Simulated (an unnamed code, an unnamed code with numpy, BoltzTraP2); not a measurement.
# Band extrema and thermoelectric coefficients of ZrC (invented, zincblende type), part 2 of 2

Wanted: the gap, valleys, effective masses and constant-relaxation-time transport of ZrC (invented, zincblende type).

unnamed code; DFT PBE, scalar-relativistic, plane waves, PAW.

So far. Step 6 (Band mesh and path): On this path the gap is indirect, 0.48 eV, with the valence top at X and the conduction bottom between X and U. The least direct gap is 0.57 eV. Step 9 (Curvature at the band edges): The refined gap is 0.481 eV, 9 meV under the value on the ground-state mesh, which misses an extremum.

## (10) Transport from the interpolated bands

The bands are interpolated by star functions and summed on a fine mesh. With rigid bands and one relaxation time τ, the Seebeck coefficient is free of τ and the conductivities scale with it.

This step: DFT PBE, scalar-relativistic, plane waves, PAW (unnamed code with numpy post-processing).

This step gave:

```
hole density-of-states mass at 300 K     : 9.21 m_e, all valleys
electron density-of-states mass at 300 K : 7.81 m_e, all valleys; rough where light
gap used                                 : 0.4806 eV
```

Rigid bands, constant relaxation time; rows that the mesh does not resolve are left out; x, y and z agree. Transport, by row, the first 40 of 48 rows:

| T (K) | doping (cm^-3, + holes) | mu - E_VBM (eV) | S x (uV/K) | sigma/tau x (1/(Ω m s)) | kappa_e/tau x (W/(m K s)) | S² sigma/tau x (W/(m K² s)) | R_H, B along z (cm³/C) | Lorenz number (1e-8 V²/K²) | conductivity mass (m_e) | minority/majority carriers | mean S with tau ~ 1/DOS (uV/K) |
| --- | --- | --- | --- | --- | --- | --- | --- | --- | --- | --- | --- |
| 300 | -1.00e21 | 0.5159 | -137.5 | 4.41e19 | 2.19e14 | 8.34e11 | -0.00428 | 1.65 | 0.639 | 1.50e-9 | -134.6 |
| 300 | -3.00e20 | 0.4706 | -237.4 | 1.38e19 | 6.16e13 | 7.78e11 | -0.0148 | 1.49 | 0.612 | 2.90e-8 | -231.6 |
| 300 | -1.00e20 | 0.4384 | -330.8 | 4.68e18 | 2.02e13 | 5.12e11 | -0.0448 | 1.44 | 0.602 | 3.00e-7 | -322.9 |
| 300 | -3.00e19 | 0.406 | -434.1 | 1.41e18 | 6.02e12 | 2.66e11 | -0.15 | 1.42 | 0.599 | 3.50e-6 | -425.3 |
| 300 | -1.00e19 | 0.3773 | -528.6 | 4.72e17 | 2.01e12 | 1.32e11 | -0.449 | 1.42 | 0.598 | 3.20e-5 | -519.5 |
| 300 | -3.00e18 | 0.346 | -631.9 | 1.42e17 | 6.34e11 | 5.66e10 | -1.5 | 1.49 | 0.597 | 3.60e-4 | -622.8 |
| 300 | -1.00e18 | 0.3177 | -723.2 | 4.74e16 | 3.01e11 | 2.48e10 | -4.46 | 2.12 | 0.596 | 0.0032 | -714.8 |
| 300 | -1.00e17 | 0.264 | -704.6 | 6.60e15 | 7.47e11 | 3.28e9 | -27 | 37.7 | - | 0.2 | -740.5 |
| 300 | 1.00e17 | 0.223 | 414.7 | 4.44e15 | 1.09e12 | 7.64e8 | 7.16 | 81.5 | - | 0.2 | 298.8 |
| 300 | 1.00e18 | 0.1693 | 772.9 | 2.59e16 | 3.05e11 | 1.55e10 | 4.7 | 3.92 | 1.09 | 0.0032 | 761.9 |
| 300 | 3.00e18 | 0.1409 | 688.9 | 7.71e16 | 4.24e11 | 3.66e10 | 1.6 | 1.83 | 1.1 | 3.60e-4 | 681.1 |
| 300 | 1.00e19 | 0.1098 | 586.5 | 2.57e17 | 1.23e12 | 8.83e10 | 0.482 | 1.59 | 1.1 | 3.20e-5 | 579.3 |
| 300 | 3.00e19 | 0.0811 | 492.1 | 7.70e17 | 3.63e12 | 1.86e11 | 0.16 | 1.57 | 1.1 | 3.60e-6 | 485.6 |
| 300 | 1.00e20 | 0.0492 | 388.8 | 2.57e18 | 1.21e13 | 3.88e11 | 0.0481 | 1.57 | 1.1 | 3.10e-7 | 384.6 |
| 300 | 3.00e20 | 0.0185 | 295.2 | 7.71e18 | 3.64e13 | 6.72e11 | 0.0159 | 1.57 | 1.1 | 3.10e-8 | 296.7 |
| 300 | 1.00e21 | -0.0211 | 193.1 | 2.60e19 | 1.25e14 | 9.71e11 | 0.00473 | 1.61 | 1.08 | 2.00e-9 | 206.7 |
| 600 | -1.00e21 | 0.487 | -191.8 | 4.08e19 | 3.58e14 | 1.50e12 | -0.00412 | 1.46 | 0.69 | 1.40e-4 | -193.9 |
| 600 | -3.00e20 | 0.4116 | -293.3 | 1.26e19 | 1.16e14 | 1.08e12 | -0.0139 | 1.54 | 0.672 | 0.002 | -293.9 |
| 600 | -1.00e20 | 0.3521 | -373.9 | 4.35e18 | 7.71e13 | 6.08e11 | -0.0402 | 2.95 | 0.66 | 0.018 | -376 |
| 600 | -3.00e19 | 0.2964 | -370.6 | 1.66e18 | 1.27e14 | 2.27e11 | -0.0909 | 12.8 | - | 0.16 | -386.1 |
| 600 | -1.00e19 | 0.2661 | -241.2 | 1.12e18 | 1.78e14 | 6.50e10 | -0.0921 | 26.6 | - | 0.5 | -276.5 |
| 600 | -3.00e18 | 0.2535 | -144.8 | 1.01e18 | 1.95e14 | 2.12e10 | -0.0708 | 32.2 | - | 0.81 | -188.3 |
| 600 | -1.00e18 | 0.2498 | -112.6 | 9.93e17 | 1.99e14 | 1.26e10 | -0.0619 | 33.4 | - | 0.93 | -157.9 |
| 600 | -1.00e17 | 0.2482 | -97.6 | 9.86e17 | 2.00e14 | 9.39e9 | -0.0575 | 33.8 | - | 0.99 | -143.6 |
| 600 | 1.00e17 | 0.2478 | -94.2 | 9.84e17 | 2.00e14 | 8.74e9 | -0.0565 | 33.9 | - | 0.99 | -140.4 |
| 600 | 1.00e18 | 0.2461 | -79 | 9.78e17 | 2.02e14 | 6.10e9 | -0.0519 | 34.3 | - | 0.93 | -125.7 |
| 600 | 3.00e18 | 0.2424 | -44.4 | 9.69e17 | 2.03e14 | 1.91e9 | -0.0412 | 35 | - | 0.81 | -92.1 |
| 600 | 1.00e19 | 0.2298 | 75.4 | 9.73e17 | 2.03e14 | 5.53e9 | -0.00247 | 34.7 | - | 0.5 | 28.3 |
| 600 | 3.00e19 | 0.1997 | 304.3 | 1.22e18 | 1.64e14 | 1.13e11 | 0.0589 | 22.4 | - | 0.16 | 278 |
| 600 | 1.00e20 | 0.1443 | 404.1 | 2.93e18 | 8.80e13 | 4.78e11 | 0.0421 | 5.01 | 0.981 | 0.019 | 408.7 |
| 600 | 3.00e20 | 0.0859 | 338.9 | 8.45e18 | 9.16e13 | 9.71e11 | 0.0155 | 1.81 | 1 | 0.002 | 349.6 |
| 600 | 1.00e21 | 0.0143 | 236.9 | 2.85e19 | 2.51e14 | 1.60e12 | 0.00469 | 1.47 | 0.99 | 1.50e-4 | 248.7 |
| 900 | -1.00e21 | 0.4465 | -216.5 | 3.90e19 | 6.49e14 | 1.83e12 | -0.00395 | 1.85 | 0.729 | 0.0082 | -225.6 |
| 900 | -3.00e20 | 0.3471 | -262.9 | 1.38e19 | 7.31e14 | 9.51e11 | -0.0103 | 5.9 | - | 0.09 | -276.5 |
| 900 | -1.00e20 | 0.2891 | -184.1 | 8.20e18 | 1.08e15 | 2.78e11 | -0.0117 | 14.7 | - | 0.38 | -210 |
| 900 | -3.00e19 | 0.2629 | -94.7 | 7.14e18 | 1.23e15 | 6.40e10 | -0.00783 | 19.1 | - | 0.74 | -126.5 |
| 900 | -1.00e19 | 0.2551 | -62.4 | 6.98e18 | 1.25e15 | 2.71e10 | -0.00603 | 20 | - | 0.91 | -95.2 |
| 900 | -3.00e18 | 0.2524 | -50.6 | 6.93e18 | 1.26e15 | 1.77e10 | -0.00535 | 20.2 | - | 0.97 | -83.6 |
| 900 | -1.00e18 | 0.2516 | -47.2 | 6.92e18 | 1.26e15 | 1.54e10 | -0.00515 | 20.3 | - | 0.99 | -80.3 |
| 900 | -1.00e17 | 0.2512 | -45.6 | 6.92e18 | 1.26e15 | 1.44e10 | -0.00506 | 20.3 | - | 1 | -78.7 |

Mean of the diagonal. Table of Seebeck coefficient by p-type doping:

| p-type doping (cm^-3) | 300 K (μV/K) | 600 K (μV/K) | 900 K (μV/K) |
| --- | --- | --- | --- |
| 1.0e17 | 415 | -94.2 | -45.3 |
| 1.0e18 | 773 | -79 | -43.8 |
| 3.0e18 | 689 | -44.4 | -40.3 |
| 1.0e19 | 586 | 75.4 | -28.3 |
| 3.0e19 | 492 | 304 | 6.5 |
| 1.0e20 | 389 | 404 | 118 |
| 3.0e20 | 295 | 339 | 262 |
| 1.0e21 | 193 | 237 | 250 |

The density of states has structure finer than the step of the table below, so its rows give means over 0.1 eV, whole bins alone (the curve runs from -1.5 to 1.98 eV). Peaks (eV: height): -0.04: 2.35, 0.62: 1.21.

The density of states by energy, zero at the valence-band maximum; means over each step:

| energy (eV) | density of states (states/eV/cell) |
| --- | --- |
| -1.4 | 2.31 |
| -1.3 | 2.05 |
| -1.2 | 1.83 |
| -1.1 | 1.67 |
| -1.0 | 1.53 |
| -0.9 | 1.41 |
| -0.8 | 1.30 |
| -0.7 | 1.21 |
| -0.6 | 1.14 |
| -0.5 | 1.07 |
| -0.4 | 0.998 |
| -0.3 | 0.944 |
| -0.2 | 0.955 |
| -0.1 | 1.16 |
| 0.0 | 0.588 |
| 0.1 | 0 |
| 0.2 | 0 |
| 0.3 | 0 |
| 0.4 | 0 |
| 0.5 | 0.578 |
| 0.6 | 0.994 |
| 0.7 | 0.860 |
| 0.8 | 0.753 |
| 0.9 | 0.725 |
| 1.0 | 0.711 |
| 1.1 | 0.708 |
| 1.2 | 0.711 |
| 1.3 | 0.713 |
| 1.4 | 0.715 |
| 1.5 | 0.728 |
| 1.6 | 0.740 |
| 1.7 | 0.749 |
| 1.8 | 0.766 |
| 1.9 | 0.786 |

The hot, lightly doped rows show conduction by both carriers. Its onset is set by the gap, which a semilocal level does not get right.

Settings: bands on 22×22×22 points, 2036 star functions (5 a point), sums on 120×120×120; no shift of the gap.

The thermal density-of-states mass of electrons, 7.8 mₑ, agrees with 7.8 mₑ from the curvature and the valley count.

## (11) BoltzTraP2

BoltzTraP2 reads the same dense bands, as an independent check.

This step: DFT PBE, scalar-relativistic, plane waves, PAW; rigid bands, constant relaxation time (BoltzTraP2 26.3.1).

On the command line:

```sh
$ btp2 -vv -n 2 interpolate -m 5 -e -0.1 -E 0.1 boltztrap.boltztrap
$ btp2 -vv -n 2 integrate interpolation.bt2 300:801:250
```

Elapsed: 5.6 s, on 2 threads of Arm Neoverse V2, shared host; peak memory 0.54 GiB.

Resolved: 1.6 or more steps of the interpolation mesh to the thermal or Fermi wavevector, and some 400 points in the thermal shell; interpolated between the rows of .condtens and .halltens to the stated doping; x, y and z agree. Transport, by row:

| T (K) | doping (cm^-3, + holes) | mu - E_VBM (eV) | S x (uV/K) | sigma/tau x (1/(Ω m s)) | kappa_e/tau x (W/(m K s)) | R_H xyz, B along z (cm³/C) | resolved by the mesh |
| --- | --- | --- | --- | --- | --- | --- | --- |
| 300 | -1.00e21 | 0.5164 | -137.4 | 4.45e19 | 2.20e14 | -0.00423 | no |
| 300 | -3.00e20 | 0.471 | -236.8 | 1.40e19 | 6.26e13 | -0.0145 | yes |
| 300 | -1.00e20 | 0.4388 | -329.8 | 4.73e18 | 2.06e13 | -0.0438 | yes |
| 300 | -3.00e19 | 0.4063 | -432.8 | 1.43e18 | 6.17e12 | -0.146 | yes |
| 300 | -1.00e19 | 0.3776 | -527.3 | 4.77e17 | 2.06e12 | -0.439 | yes |
| 300 | -1.00e18 | 0.318 | -721.6 | 4.80e16 | 3.06e11 | -4.35 | yes |
| 300 | 1.00e18 | 0.1694 | 769.9 | 2.60e16 | 3.11e11 | 4.66 | yes |
| 300 | 1.00e19 | 0.1098 | 584.9 | 2.58e17 | 1.25e12 | 0.479 | yes |
| 300 | 3.00e19 | 0.0812 | 490.5 | 7.73e17 | 3.70e12 | 0.16 | yes |
| 300 | 1.00e20 | 0.0492 | 387.3 | 2.58e18 | 1.23e13 | 0.0478 | yes |
| 300 | 3.00e20 | 0.0184 | 294 | 7.74e18 | 3.70e13 | 0.0159 | yes |
| 300 | 1.00e21 | -0.0214 | 192.6 | 2.61e19 | 1.27e14 | 0.00473 | yes |
| 550 | -1.00e21 | 0.4932 | -184.7 | 4.16e19 | 3.37e14 | -0.00411 | yes |
| 550 | -3.00e20 | 0.4228 | -286.9 | 1.28e19 | 1.02e14 | -0.0139 | yes |
| 550 | -1.00e20 | 0.3674 | -376 | 4.36e18 | 4.80e13 | -0.0413 | yes |
| 550 | -3.00e19 | 0.3122 | -427.8 | 1.45e18 | 5.87e13 | -0.117 | yes |
| 550 | -1.00e19 | 0.2753 | -336.3 | 7.75e17 | 9.58e13 | -0.167 | yes |
| 550 | -1.00e18 | 0.2503 | -139.4 | 6.02e17 | 1.21e14 | -0.114 | no |
| 550 | 1.00e18 | 0.2446 | -80.2 | 5.84e17 | 1.24e14 | -0.0875 | no |
| 550 | 1.00e19 | 0.2198 | 186 | 6.15e17 | 1.18e14 | 0.043 | yes |
| 550 | 3.00e19 | 0.1829 | 409.9 | 9.85e17 | 7.84e13 | 0.101 | yes |
| 550 | 1.00e20 | 0.128 | 418.3 | 2.82e18 | 4.62e13 | 0.0452 | yes |
| 550 | 3.00e20 | 0.0737 | 335.4 | 8.35e18 | 7.26e13 | 0.0156 | yes |
| 550 | 1.00e21 | 0.0073 | 231.4 | 2.82e19 | 2.28e14 | 0.0047 | yes |
| 800 | -1.00e21 | 0.4609 | -211.3 | 3.95e19 | 4.99e14 | -0.00402 | yes |
| 800 | -3.00e20 | 0.3674 | -289.6 | 1.28e19 | 3.66e14 | -0.0123 | yes |
| 800 | -1.00e20 | 0.3033 | -259.5 | 6.03e18 | 5.76e14 | -0.0207 | yes |
| 800 | -3.00e19 | 0.2677 | -145.5 | 4.52e18 | 7.38e14 | -0.0166 | yes |
| 800 | -1.00e19 | 0.2565 | -90.7 | 4.29e18 | 7.73e14 | -0.0124 | no |
| 800 | -1.00e18 | 0.2508 | -60.7 | 4.23e18 | 7.83e14 | -0.00986 | no |
| 800 | 1.00e18 | 0.2497 | -54.5 | 4.22e18 | 7.85e14 | -0.0093 | no |
| 800 | 1.00e19 | 0.2445 | -26.5 | 4.18e18 | 7.93e14 | -0.00682 | no |
| 800 | 3.00e19 | 0.2321 | 42.1 | 4.18e18 | 7.92e14 | -4.71e-4 | yes |
| 800 | 1.00e20 | 0.1973 | 206.4 | 4.90e18 | 6.89e14 | 0.0129 | yes |
| 800 | 3.00e20 | 0.1341 | 309.2 | 9.50e18 | 4.24e14 | 0.0128 | yes |
| 800 | 1.00e21 | 0.0435 | 249.7 | 2.95e19 | 4.20e14 | 0.00461 | yes |

Where its mesh resolves the carriers it lies within 4 µV/K of the own sums, in the mean over directions.

## (12) Transport again, with the gap or the interpolation changed

Another number of star functions tests whether the interpolation has settled.

This step: DFT PBE, scalar-relativistic, plane waves, PAW (unnamed code with numpy post-processing).

Numbers from this step:

```
hole density-of-states mass at 300 K : 9.2 m_e, all valleys
```

Mean of the diagonal. Table of Seebeck coefficient by n-type doping:

| n-type doping (cm^-3) | 300 K (μV/K) | 600 K (μV/K) | 900 K (μV/K) |
| --- | --- | --- | --- |
| 1.0e17 | -704 | -97.4 | -45.5 |
| 1.0e18 | -723 | -112 | -47 |
| 3.0e18 | -632 | -145 | -50.4 |
| 1.0e19 | -528 | -241 | -62.2 |
| 3.0e19 | -434 | -370 | -94.5 |
| 1.0e20 | -331 | -374 | -184 |
| 3.0e20 | -237 | -293 | -263 |
| 1.0e21 | -138 | -192 | -216 |

Mean of the diagonal. The Seebeck coefficient by p-type doping:

| p-type doping (cm^-3) | 300 K (μV/K) | 600 K (μV/K) | 900 K (μV/K) |
| --- | --- | --- | --- |
| 1.0e17 | 415 | -94 | -45.1 |
| 1.0e18 | 773 | -78.7 | -43.6 |
| 3.0e18 | 689 | -44.2 | -40.1 |
| 1.0e19 | 586 | 75.6 | -28.1 |
| 3.0e19 | 492 | 304 | 6.7 |
| 1.0e20 | 389 | 404 | 118 |
| 3.0e20 | 295 | 339 | 262 |
| 1.0e21 | 193 | 237 | 250 |

The hot, lightly doped rows show conduction by both carriers. Its onset is set by the gap, which a semilocal level does not get right.

Settings: bands on 22×22×22 points, 857 star functions (2 a point), sums on 96×96×96; no shift of the gap.

For p-type 1e18 cm⁻³ at 900 K the Seebeck coefficient goes from -44 to -44 µV/K.

## (13) What came out

```
gap                                                      : 0.481 eV, indirect
valence-band maximum                                     : X
conduction-band minimum                                  : k = (0.09, -0.56, -0.35)
electron masses (mₑ)                                     : 0.2, 0.365, 11.4
electron valleys                                         : 24
hole valleys                                             : 3
hole masses along [100], from the top branch down (mₑ)   : 0.574, 0.574
hole masses along [111], from the top branch down (mₑ)   : 0.984, 0.821
Seebeck coefficient at 300 K, n-type 1e19 cm⁻³ (x, y, z) : -529, -529, -529 µV/K
Seebeck coefficient at 300 K, p-type 1e19 cm⁻³ (x, y, z) : 586, 586, 586 µV/K
```

**Reading.** ZrC (invented, zincblende type) has an indirect gap of 0.48 eV at this level, from X to k = (0.09, -0.56, -0.35), with conductivity masses of 0.38 mₑ (from the curvature) for electrons and 1.1 mₑ (thermal average) for holes. The thermal electron mass at 300 K is 0.60 mₑ, far from the curvature value, so the band is not a simple parabola over kT or further valleys take part. The conduction valley is strongly anisotropic: its heaviest mass is 57 times its lightest. A second conduction valley lies only 0.126 eV higher and fills at high doping or temperature. The valence top is 2-fold degenerate, so holes have several branches whose masses depend on direction. At 1e20 cm⁻³ and 300 K the power factor over τ is larger for electrons, by a factor of 1.3; equal relaxation times are assumed, which favours heavy bands. At low doping and high temperature, carriers excited across this gap cut the Seebeck coefficient and raise the Lorenz number. BoltzTraP2 and the finer own interpolation differ by 1 µV/K in the median over 11 shared points, 3 at most. Semilocal functionals usually give gaps that are too small, and light masses that are too light along with them. Spin–orbit coupling is left out, which can shift and split bands of the heavier elements. The structure was built on a prototype and is not known to exist; its stability against other structures was not tested.

[Launcher and loader lines and one remark on files are left out of these logs.]

[Logs are printed without paths, hosts, clocks, repeated set-up lines and the standing remarks that a program may print on its own settings, such as how far it seeks lower states.]

[Hosts, paths, dates, database ids (printed as entryN), source tags and the programs' standing remarks are cut or masked in the printed files.]
